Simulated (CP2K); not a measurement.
The N K edge of malononitrile was computed by TDDFT (CP2K XAS_TDP, aug-cc-pVDZ, TDA) at these levels: PBEh(45%), PBEh(45%) + GW2X and PBEh(60%). The first three lines of N1 (bonded to C) with a strength over 0.0015, energy in eV and strength:

```csv
run,first,second,third
1,400.28 (0.063),400.48 (0.062),405.23 (0.002)
2,401.24 (0.055),401.43 (0.055),405.97 (0.004)
3,395.62 (0.056),395.81 (0.055),400.35 (0.004)
```

Q: Which run is which?

Run 1: PBEh(60%) (60 % exact exchange). Run 2: PBEh(45%) + GW2X (45 % exact exchange). Run 3: PBEh(45%) (45 % exact exchange). Self-interaction lifts the core level, so the uncorrected lines rise with the share of exact exchange. The GW2X run keeps the spacings of its parent: 0.19 eV between the first two lines in run 2, 0.19 eV in run 3. Its shift is +5.62 eV, since the Kohn–Sham level at this share of exchange lies that far above the quasiparticle level.

Wall times of the underlying runs (CP2K, core-level spectrum, C3H2N2, 7 atoms, basis aug-cc-pVDZ), all on 2 threads of Arm Neoverse V1, shared host:

| level | runs | wall time |
| --- | --- | --- |
| PBEh(45%), all-electron | 2 | 11 to 12 s each |
| PBEh(60%), all-electron | 1 | 39 s |

[Banner, clock and machine lines of the logs are left out without a mark of their own.]

[Logs are printed without paths, hosts, clocks, repeated set-up lines and the standing remarks that a program may print on its own settings, such as how far it seeks lower states.]

[Hosts, paths, dates, database ids (printed as entryN), source tags and the programs' standing remarks are cut or masked in the printed files.]
